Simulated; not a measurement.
**NO on Ir(110): change of the work function**

Aim: the work function of Ir(110) at several coverages of NO (shortbridge site), and the dipole that each adsorbate carries.

Calculated with an electronic-structure code; plane-wave DFT, PBE, built-in PAW, in the first sound run; inputs show where later runs differ.

## Step 1: Set-up

The cell holds 5 atoms: 5 Ir. Cell: a = 3.840 Å, b = 2.715 Å, c = 23.431 Å, α = 90.0°, β = 90.0°, γ = 90.0°. Vacuum lies along c.

## Step 2: The clean slab

The bare slab comes first, as the zero from which every change is counted. The two lowest layers are held at bulk places and the upper ones relax. The dipole correction removes the false field that a one-sided slab makes across the periodic vacuum, so each face gets a flat vacuum level of its own.

The input, input.yaml:

```yaml
crystal:
  lattice:
    - [3.84, 0.0, 0.0]
    - [0.0, 2.7152900398, 0.0]
    - [0.0, 0.0, 23.4305800795]
  atoms:
    - { symbol: Ir, position: [0.0, 0.0, 0.3841134095] }
    - { symbol: Ir, position: [0.5, 0.5, 0.4420567047] }
    - { symbol: Ir, position: [0.0, 0.0, 0.5] }
    - { symbol: Ir, position: [0.5, 0.5, 0.5579432953] }
    - { symbol: Ir, position: [0.0, 0.0, 0.6158865905] }
kpoints:
  mp_grid: { grid: [8, 11, 1] }
hamiltonian:
  xc: pbe
scf:
  occupations: { method: fermi_dirac, width: 0.1 }
  convergence: { dr2_threshold: 1.0e-08 }
efield:
  axis: 3
  dipole_correction: true
  ramp_position: 0.97
  ramp_width: 0.06
relax:
  f_tol: 0.02
  max_steps: 60
  constraints: [{ sites: [0, 1] }]
output:
  write_potential: true
  write_density: true
  volumetric_format: npy
```

Run with:

```
dft run input.yaml --threads 4 --pin off --max-ram 12288MiB --backend cpu --events-out ev --progress --plain --runs-dir out
```

Numbers of over 12 decimals in the logs are rounded to 6 here.

Output:

```text
Engine: dft, aarch64-unknown-linux-gnu
Pseudopotentials: kind: paw
Pseudopotential: Ir, paw, valence charge 17, recommended cutoff 420 eV (normal), Ir.paw
Functional definition: PBE
  parameter kappa = 0.804
  parameter beta = 0.066725
  exchange = pbe_x(kappa = kappa, mu = beta*pi^2/3)
  correlation = pbe_c(beta = beta)
Crystal: 5 atoms, lattice volume = 244.304 Å³
Basis set: ecut = 420 eV, 4787 PW (Γ), exchange–correlation on 54×40×320 points (8 copies of the dense FFT grid, shifted against one another)
Bands: 51, of which v1, the nominal top of the filled ones, is band 43 counted from 1 (42 counted from 0)
Symmetry: 4 space group operations
k-points: 30 of 88
Non-local potential: Ir, projectors of the file, l = 0: 3, l = 1: 2, l = 2: 2, l = 3: 1
PAW form: soft (Blöchl's): semilocal exchange-correlation on the pseudo side does not see the compensation charge
PAW one-centre angular grid: Ir, 590 points (default); XC on 64 Gauss nodes
Initial density: superposition of atomic densities (neutral atoms: chi_scale 0, normalization atom), corrected by the library's trained network
Initial wavefunctions: pseudopotential atomic-orbital guess
Functional: x = pbe(κ = 0.804, μ = 0.219515), c = pbe(β = 0.066725)
SCF iter   1: F=—  HF=-59672.668630 eV  |F-HF|=—  |Δ(HF+E_count)|=         —  Δρ=6.23e-3  dr2=1.32e-1  ethr=1.77e-3  p=0.000 e·Å  D=8.88e-14 V/Å  ΔV_dip=-0.00 eV  dr2_dipole=2.46e-10  V_vac-E_F(+/−)=4.81/4.81 eV  ⟨swp⟩=8.4  Hψ=6739  notcnv=0
efield: sawtooth ramp at fractional position 0.9700 (set: `efield.ramp_position`, or a place that a band, a saddle search or an elastic batch's reference lends), width 0.0600; the density the first Hamiltonian is built on has a dipole p = 0.000 e·Å; the dipole correction subtracts the counter field D = 8.88e-14 V/Å, which shifts the + side's vacuum level by -0.00 eV against the − side's; the planar-averaged density in the ramp window peaks in size at 7.9e-6 e/Å³
preconditioner: auto → LDOS  [metal: Δε(μ)=0.008 eV  Ē_g=5.656 eV  σ=0.100 eV  W_gap=0.02  n_scr=38 (ndim 8)  ℏωp=15.9 eV  f_vac=0.627  D(μ)=7.61/eV (n_scr^D=48)  β→1.0]
SCF iter   2: F=—  HF=-59672.669042 eV  |F-HF|=—  |Δ(HF+E_count)|=   4.12e-4  Δρ=2.79e-3  dr2=1.51e-2  ethr=1.55e-4  p=-0.000 e·Å  D=-5.94e-6 V/Å  ΔV_dip=0.00 eV  dr2_dipole=2.10e-9  V_vac-E_F(+/−)=4.94/4.94 eV  ⟨swp⟩=2.4  Hψ=2754  notcnv=0  defer=2
SCF iter   3: F=—  HF=-59672.667111 eV  |F-HF|=—  |Δ(HF+E_count)|=   1.93e-3  Δρ=1.04e-3  dr2=4.11e-3  ethr=1.78e-5  p=-0.000 e·Å  D=-3.21e-7 V/Å  ΔV_dip=0.00 eV  dr2_dipole=3.95e-11  V_vac-E_F(+/−)=4.95/4.95 eV  ⟨swp⟩=2.3  Hψ=2628  notcnv=0  defer=2
SCF iter   4: F=—  HF=-59672.666465 eV  |F-HF|=—  |Δ(HF+E_count)|=   6.46e-4  Δρ=4.32e-4  dr2=5.59e-4  ethr=4.84e-6  p=-0.000 e·Å  D=-1.55e-6 V/Å  ΔV_dip=0.00 eV  dr2_dipole=4.22e-12  V_vac-E_F(+/−)=4.98/4.98 eV  ⟨swp⟩=2.0  Hψ=2118  notcnv=0  defer=2
SCF iter   5: F=—  HF=-59672.666389 eV  |F-HF|=—  |Δ(HF+E_count)|=   7.56e-5  Δρ=1.04e-4  dr2=8.42e-5  ethr=6.58e-7  p=-0.000 e·Å  D=-7.10e-7 V/Å  ΔV_dip=0.00 eV  dr2_dipole=2.00e-10  V_vac-E_F(+/−)=4.99/4.99 eV  ⟨swp⟩=2.4  Hψ=2445  notcnv=0  defer=2
SCF iter   6: F=—  HF=-59672.666388 eV  |F-HF|=—  |Δ(HF+E_count)|=   8.11e-7  Δρ=3.26e-5  dr2=6.23e-6  ethr=9.91e-8  p=-0.000 e·Å  D=-5.86e-7 V/Å  ΔV_dip=0.00 eV  dr2_dipole=1.58e-17  V_vac-E_F(+/−)=5.00/5.00 eV  ⟨swp⟩=2.1  Hψ=2280  notcnv=0  defer=2
SCF iter   7: F=—  HF=-59672.666230 eV  |F-HF|=—  |Δ(HF+E_count)|=   1.58e-4  Δρ=1.33e-5  dr2=1.06e-6  ethr=7.32e-9  p=-0.000 e·Å  D=-7.37e-9 V/Å  ΔV_dip=0.00 eV  dr2_dipole=1.29e-11  V_vac-E_F(+/−)=5.01/5.01 eV  ⟨swp⟩=2.0  Hψ=2290  notcnv=0  defer=2
SCF iter   8: F=—  HF=-59672.666230 eV  |F-HF|=—  |Δ(HF+E_count)|=   2.01e-7  Δρ=3.83e-6  dr2=4.52e-8  ethr=1.25e-9  p=-0.000 e·Å  D=-5.07e-8 V/Å  ΔV_dip=0.00 eV  dr2_dipole=7.57e-13  V_vac-E_F(+/−)=5.01/5.01 eV  ⟨swp⟩=2.1  Hψ=2327  notcnv=0  defer=2
SCF iter   9: F=-59672.666230 eV  HF=-59672.666230 eV  |F-HF|=2.64e-8  |Δ(HF+E_count)|=   6.65e-8  Δρ=1.29e-6  dr2=8.18e-9  ethr=1.18e-11  p=0.000 e·Å  D=8.57e-9 V/Å  ΔV_dip=-0.00 eV  dr2_dipole=8.78e-14  V_vac-E_F(+/−)=5.01/5.01 eV  ⟨swp⟩=10.9  Hψ=11961  notcnv=0
SCF 1 converged in 9 iterations: F = -59672.666230 eV  dr2 = 8.18e-9
  greatest PAW one-centre occupation: 1.000 electrons in one spin orbital (limit 2), on the Ir atom at site 2 (counted from 0), in its partial waves of l = 0
relax step   1: F+E_penalty+E_count = -59672.66623036 eV  Δ(F+E_penalty+E_count) = +0.000e0 eV  max|allowed force component| = 1.443e0 eV/Å  Δτ_max = 0.0000 Å  (9 SCF iters, accepted)
Initial density: handed on by an earlier stage of this run
Initial wavefunctions: those handed on with the density
SCF iter   1: F=—  HF=-59672.824640 eV  |F-HF|=—  |Δ(HF+E_count)|=         —  Δρ=1.55e-2  dr2=3.60e0  ethr=3.10e-3  p=-0.000 e·Å  D=-4.22e-7 V/Å  ΔV_dip=0.00 eV  dr2_dipole=1.03e0  V_vac-E_F(+/−)=4.94/4.94 eV  ⟨swp⟩=4.7  Hψ=3961  notcnv=0  defer=1
efield: sawtooth ramp at fractional position 0.9700 (set: `efield.ramp_position`, or a place that a band, a saddle search or an elastic batch's reference lends), width 0.0600; the density the first Hamiltonian is built on has a dipole p = -0.000 e·Å; the dipole correction subtracts the counter field D = -4.22e-7 V/Å, which shifts the + side's vacuum level by +0.00 eV against the − side's; the planar-averaged density in the ramp window peaks in size at 1.1e-6 e/Å³
preconditioner: auto → LDOS  [metal: Δε(μ)=0.031 eV  Ē_g=5.855 eV  σ=0.100 eV  W_gap=0.08  n_scr=38 (ndim 8)  ℏωp=15.9 eV  f_vac=0.635  D(μ)=7.49/eV (n_scr^D=48)  β→1.0]
SCF iter   2: F=—  HF=-59672.747886 eV  |F-HF|=—  |Δ(HF+E_count)|=   7.68e-2  Δρ=5.00e-3  dr2=1.17e-1  ethr=3.10e-3  p=0.018 e·Å  D=1.30e-2 V/Å  ΔV_dip=-0.30 eV  dr2_dipole=3.08e-2  V_vac-E_F(+/−)=4.64/4.94 eV  ⟨swp⟩=2.1  Hψ=1875  notcnv=0  defer=2
SCF iter   3: F=—  HF=-59672.740869 eV  |F-HF|=—  |Δ(HF+E_count)|=   7.02e-3  Δρ=1.76e-3  dr2=1.60e-2  ethr=1.37e-4  p=0.010 e·Å  D=7.35e-3 V/Å  ΔV_dip=-0.17 eV  dr2_dipole=4.73e-4  V_vac-E_F(+/−)=4.75/4.92 eV  ⟨swp⟩=2.9  Hψ=3071  notcnv=0  defer=2
SCF iter   4: F=—  HF=-59672.738862 eV  |F-HF|=—  |Δ(HF+E_count)|=   2.01e-3  Δρ=7.72e-4  dr2=4.25e-3  ethr=1.89e-5  p=0.010 e·Å  D=7.46e-3 V/Å  ΔV_dip=-0.17 eV  dr2_dipole=1.16e-4  V_vac-E_F(+/−)=4.74/4.91 eV  ⟨swp⟩=2.2  Hψ=2306  notcnv=0  defer=2
SCF iter   5: F=—  HF=-59672.738866 eV  |F-HF|=—  |Δ(HF+E_count)|=   4.56e-6  Δρ=2.68e-4  dr2=2.98e-4  ethr=5.00e-6  p=0.009 e·Å  D=6.38e-3 V/Å  ΔV_dip=-0.15 eV  dr2_dipole=3.13e-7  V_vac-E_F(+/−)=4.75/4.90 eV  ⟨swp⟩=2.0  Hψ=2283  notcnv=0  defer=2
[...]
SCF iter   6: F=—  HF=-59672.805548 eV  |F-HF|=—  |Δ(HF+E_count)|=   1.55e-5  Δρ=2.71e-5  dr2=4.34e-6  ethr=6.75e-8  p=0.000 e·Å  D=3.40e-4 V/Å  ΔV_dip=-0.01 eV  dr2_dipole=4.53e-7  V_vac-E_F(+/−)=4.88/4.89 eV  ⟨swp⟩=2.0  Hψ=2224  notcnv=0  defer=2
SCF iter   7: F=—  HF=-59672.805377 eV  |F-HF|=—  |Δ(HF+E_count)|=   1.71e-4  Δρ=9.65e-6  dr2=5.09e-7  ethr=4.01e-9  p=0.000 e·Å  D=3.29e-4 V/Å  ΔV_dip=-0.01 eV  dr2_dipole=5.98e-8  V_vac-E_F(+/−)=4.88/4.89 eV  ⟨swp⟩=2.5  Hψ=2704  notcnv=0  defer=2
SCF iter   8: F=—  HF=-59672.805378 eV  |F-HF|=—  |Δ(HF+E_count)|=   8.95e-7  Δρ=3.41e-6  dr2=4.96e-8  ethr=4.70e-10  p=0.000 e·Å  D=3.25e-4 V/Å  ΔV_dip=-0.01 eV  dr2_dipole=3.23e-11  V_vac-E_F(+/−)=4.88/4.89 eV  ⟨swp⟩=2.1  Hψ=2281  notcnv=0  defer=2
SCF iter   9: F=-59672.805378 eV  HF=-59672.805378 eV  |F-HF|=7.50e-9  |Δ(HF+E_count)|=   1.21e-7  Δρ=9.60e-7  dr2=3.55e-9  ethr=9.23e-12  p=0.000 e·Å  D=3.26e-4 V/Å  ΔV_dip=-0.01 eV  dr2_dipole=6.11e-11  V_vac-E_F(+/−)=4.88/4.89 eV  ⟨swp⟩=10.8  Hψ=11801  notcnv=0
SCF 3 converged in 9 iterations: F = -59672.805378 eV  dr2 = 3.55e-9
relax step   3: F+E_penalty+E_count = -59672.80537804 eV  Δ(F+E_penalty+E_count) = -6.669e-2 eV  max|allowed force component| = 3.506e-1 eV/Å  Δτ_max = 0.0668 Å  (9 SCF iters, accepted)
[...]
relax step   4: F+E_penalty+E_count = -59672.80949095 eV  Δ(F+E_penalty+E_count) = -4.113e-3 eV  max|allowed force component| = 6.638e-2 eV/Å  Δτ_max = 0.0167 Å  (8 SCF iters, accepted)
[...]
relax step   5: F+E_penalty+E_count = -59672.80975057 eV  Δ(F+E_penalty+E_count) = -2.596e-4 eV  max|allowed force component| = 2.910e-2 eV/Å  Δτ_max = 0.0135 Å  (7 SCF iters, accepted)
SCF iter   1: F=—  HF=-59672.810118 eV  |F-HF|=—  |Δ(HF+E_count)|=         —  Δρ=3.82e-4  dr2=1.50e-3  ethr=5.51e-6  p=-0.004 e·Å  D=-3.13e-3 V/Å  ΔV_dip=0.07 eV  dr2_dipole=4.66e-4  V_vac-E_F(+/−)=4.93/4.86 eV  ⟨swp⟩=2.4  Hψ=2964  notcnv=0  defer=2
efield: sawtooth ramp at fractional position 0.9700 (set: `efield.ramp_position`, or a place that a band, a saddle search or an elastic batch's reference lends), width 0.0600; the density the first Hamiltonian is built on has a dipole p = -0.004 e·Å; the dipole correction subtracts the counter field D = -3.13e-3 V/Å, which shifts the + side's vacuum level by +0.07 eV against the − side's; the planar-averaged density in the ramp window peaks in size at 2.6e-6 e/Å³
preconditioner: auto → LDOS  [metal: Δε(μ)=0.005 eV  Ē_g=5.755 eV  σ=0.100 eV  W_gap=0.01  n_scr=38 (ndim 8)  ℏωp=15.9 eV  f_vac=0.632  D(μ)=7.83/eV (n_scr^D=52)  β→1.0]
SCF iter   2: F=—  HF=-59672.810048 eV  |F-HF|=—  |Δ(HF+E_count)|=   7.07e-5  Δρ=1.34e-4  dr2=6.78e-5  ethr=1.76e-6  p=-0.004 e·Å  D=-2.96e-3 V/Å  ΔV_dip=0.07 eV  dr2_dipole=3.30e-6  V_vac-E_F(+/−)=4.93/4.86 eV  ⟨swp⟩=2.0  Hψ=2196  notcnv=0  defer=2
SCF iter   3: F=—  HF=-59672.810057 eV  |F-HF|=—  |Δ(HF+E_count)|=   9.30e-6  Δρ=9.05e-5  dr2=5.15e-5  ethr=7.98e-8  p=-0.004 e·Å  D=-3.04e-3 V/Å  ΔV_dip=0.07 eV  dr2_dipole=3.99e-7  V_vac-E_F(+/−)=4.93/4.86 eV  ⟨swp⟩=3.0  Hψ=3308  notcnv=0  defer=2
SCF iter   4: F=—  HF=-59672.810045 eV  |F-HF|=—  |Δ(HF+E_count)|=   1.16e-5  Δρ=2.13e-5  dr2=2.11e-6  ethr=6.06e-8  p=-0.004 e·Å  D=-3.01e-3 V/Å  ΔV_dip=0.07 eV  dr2_dipole=7.65e-8  V_vac-E_F(+/−)=4.93/4.86 eV  ⟨swp⟩=2.2  Hψ=2291  notcnv=0  defer=2
SCF iter   5: F=—  HF=-59672.809891 eV  |F-HF|=—  |Δ(HF+E_count)|=   1.54e-4  Δρ=8.19e-6  dr2=3.85e-7  ethr=2.48e-9  p=-0.004 e·Å  D=-3.03e-3 V/Å  ΔV_dip=0.07 eV  dr2_dipole=2.87e-9  V_vac-E_F(+/−)=4.93/4.86 eV  ⟨swp⟩=2.6  Hψ=2520  notcnv=0  defer=2
SCF iter   6: F=—  HF=-59672.809892 eV  |F-HF|=—  |Δ(HF+E_count)|=   4.24e-7  Δρ=2.51e-6  dr2=3.35e-8  ethr=4.53e-10  p=-0.004 e·Å  D=-3.04e-3 V/Å  ΔV_dip=0.07 eV  dr2_dipole=3.36e-10  V_vac-E_F(+/−)=4.93/4.86 eV  ⟨swp⟩=2.4  Hψ=2178  notcnv=0  defer=2
SCF iter   7: F=-59672.809892 eV  HF=-59672.809892 eV  |F-HF|=2.71e-8  |Δ(HF+E_count)|=   4.53e-8  Δρ=7.55e-7  dr2=1.90e-9  ethr=1.18e-11  p=-0.004 e·Å  D=-3.04e-3 V/Å  ΔV_dip=0.07 eV  dr2_dipole=4.25e-10  V_vac-E_F(+/−)=4.93/4.86 eV  ⟨swp⟩=10.5  Hψ=11278  notcnv=0
SCF 6 converged in 7 iterations: F = -59672.809892 eV  dr2 = 1.90e-9
relax step   6: F+E_penalty+E_count = -59672.80989162 eV  Δ(F+E_penalty+E_count) = -1.410e-4 eV  max|allowed force component| = 1.077e-3 eV/Å  Δτ_max = 0.0061 Å  (7 SCF iters, accepted)
NSCF: frozen V_eff on 30 k-points
the band table was solved once a step of the walk had ended and its energy, with any forces and stress, was formed, with the checks that follow a solve (7544 applications of the Hamiltonian). They found nothing against the state; the energy, forces and stress were not computed again (output.eigenvalues in the input reference)
WARN: The output density's exchange-correlation potential varies sharply where the density is thin. Do not read a vacuum level from v_tot or v_xc, or from such a field of the output density. On a cell that repeats whose density bears no net charge and no dipole along the vacuum's axis use v_es (v_loc + v_h of the components); under efield.dipole_correction with no amplitude use v_es + v_field, which holds any externa [...]
SCF converged after 7 iterations
Free energy (F): -59672.809892 eV
Harris-Foulkes:  -59672.809892 eV  (|F-HF|=2.71e-8)
Internal energy: -59672.559093 eV  (E = F + TS)
E sigma→0 (E₀):  -59672.684492 eV
Entropy (-TS):   -0.250799 eV (-50.160 meV/atom)
Fermi energy:    3.959249 eV
Dipole field:    D = -0.003065 V/Å  (p = -0.004138 e·Å, saw-weighted, corrected)
Work function:   Φ+ = 4.9282 eV   Φ− = 4.8564 eV
Levels:          The Fermi level and band energies are counted from a zero that moves with the ramp; work functions are not
--- Per-component energies (eV) ---
  E_band       = -2228.675761
  E_kinetic    = 3107.498996
  E_local      = -130528.762672  (includes V_loc(G=0)·N_el)
  E_nonlocal   = 366.505838
  E_hartree    = 63739.315076
  E_xc         = -1333.864604
  E_vxc        = -1492.176234  (∫ρ·V_xc dr)
  E_paw        = -46117.642610  (= ΣΔE_a)
  E_vpaw       = -1160.370398  (= ΣTr[D̂ρ^β])
  E_aug_tail   = 0.000301  (compensation charges beyond the density's cutoff)
  E_efield     = 0.000006  (sawtooth field / dipole correction)
  E_vefield    = -0.004719  (∫n·V_field dr)
  E_ewald      = 51094.390577
  E_smearing   = -0.250799  (= −TS)
  E_closure    = 0.000000  (closes the sum)
  Σ components = -59672.809892   (vs F -59672.809892, Δ=0.00e0)
--- Forces (eV/Å), atoms counted from 1 ---
  atom   1  Ir     0.00000000     0.00000000     1.20513878
  atom   2  Ir     0.00000000     0.00000000    -1.20412822
  atom   3  Ir     0.00000000     0.00000000    -0.00034092
  atom   4  Ir     0.00000000     0.00000000     0.00039335
  atom   5  Ir     0.00000000     0.00000000    -0.00107743
  max |Σ_I F_I| component: 1.44e-5 eV/Å
--- Band table (eV; the first three rows and the last of 30) ---
  k-point 0: bands = [... 39 lower, 2.9319, 2.9586, 3.2368, 3.4753, 4.0196, 4.0280, 4.5619, 4.8332, ... 4 higher]
  k-point 1: bands = [... 39 lower, 2.7962, 3.2689, 3.4125, 3.5083, 3.8089, 4.1447, 4.3779, 4.7839, ... 4 higher]
  k-point 2: bands = [... 39 lower, 3.2498, 3.3222, 3.4011, 3.5763, 3.7404, 4.1533, 4.5178, 4.5785, ... 4 higher]
  k-point 29: bands = [... 39 lower, 3.5833, 4.4933, 4.5610, 4.6388, 4.8471, 4.9526, 5.3506, 5.6180, ... 4 higher]
--- Relaxed structure (6 steps of the walk, 6 accepted, 0 SCFs on fresh bases) ---
  F+E_penalty+E_count = -59672.80989162 eV   max|allowed force component| = 1.077e-3 eV/Å
  atoms:
    - { symbol: Ir, position: [0.0, 0.0, 0.384113] }
    - { symbol: Ir, position: [0.5, 0.5, 0.4420567047] }
    - { symbol: Ir, position: [0.0, 0.0, 0.497558] }
    - { symbol: Ir, position: [0.5, 0.5, 0.561759] }
    - { symbol: Ir, position: [0.0, 0.0, 0.610636] }
```

Run time: 41 s. Hardware: 4 threads of Arm Neoverse V2, shared host; peak memory 0.69 GiB; 2.7 min of CPU time.

Step by step:

| step | energy less that of the first step (eV) | largest force component (eV/Å) |
| --- | --- | --- |
| 1 | 0.0000 | 1.4429 |
| 2 | -0.0725 | 1.3983 |
| 3 | -0.1391 | 0.3506 |
| 4 | -0.1433 | 0.0664 |
| 5 | -0.1435 | 0.0291 |
| 6 | -0.1437 | 0.0011 |

The run keeps the 4 symmetry operations that it works with, so distortions that break them were not tested.

The atoms that moved most (Å):

| atom | dx | dy | dz | length |
| --- | --- | --- | --- | --- |
| Ir5 | 0.000 | 0.000 | -0.123 | 0.123 |
| Ir4 | 0.000 | 0.000 | 0.089 | 0.089 |
| Ir3 | 0.000 | 0.000 | -0.057 | 0.057 |

This step gave:

- energy at zero smearing: -59672.6845 eV
- work function, upper face: 4.928 eV
- work function, lower face: 4.856 eV
- dipole along the normal: -0.004138 e·Å
- step between the vacuum levels: 0.07181 eV

Running mean over 1.358 Å of the planar mean; the ramp of the sawtooth is left out. Electron's electrostatic potential energy less the Fermi level against z:

| z (Å) | electron's electrostatic potential energy less the Fermi level (eV) |
| --- | --- |
| 3.0 | 4.86 |
| 3.5 | 4.86 |
| 4.0 | 4.86 |
| 4.5 | 4.86 |
| 5.0 | 4.85 |
| 5.5 | 4.85 |
| 6.0 | 4.83 |
| 6.5 | 4.76 |
| 7.0 | 4.49 |
| 7.5 | 3.40 |
| 8.0 | -0.418 |
| 8.5 | -6.54 |
| 9.0 | -11.1 |
| 9.5 | -12.7 |
| 10.0 | -13.3 |
| 10.5 | -13.9 |
| 11.0 | -14.1 |
| 11.5 | -13.6 |
| 12.0 | -12.2 |
| 12.5 | -11.9 |
| 13.0 | -13.4 |
| 13.5 | -15.4 |
| 14.0 | -14.9 |
| 14.5 | -10.9 |
| 15.0 | -4.36 |
| 15.5 | 1.48 |
| 16.0 | 4.07 |
| 16.5 | 4.70 |
| 17.0 | 4.87 |
| 17.5 | 4.91 |
| 18.0 | 4.92 |
| 18.5 | 4.93 |
| 19.0 | 4.93 |
| 19.5 | 4.93 |
| 20.0 | 4.93 |
| 20.5 | 4.93 |

The relaxation took 6 steps and lowered the energy by 0.14 eV; the largest force on the free atoms ends at 0.0011 eV/Å.

The work function of the upper face is 4.93 eV.

[end of part 1 of 5]

[Logs are printed without paths, hosts, clocks, repeated set-up lines and the standing remarks that a program may print on its own settings, such as how far it seeks lower states.]

[Hosts, paths, dates, database ids (printed as entryN), source tags and the programs' standing remarks are cut or masked in the printed files.]

[Maps of the electrostatic potential energy from the program leave out the sawtooth potential of an applied field or a dipole correction, so their vacuum need not be flat; planar profiles and work functions include it.]
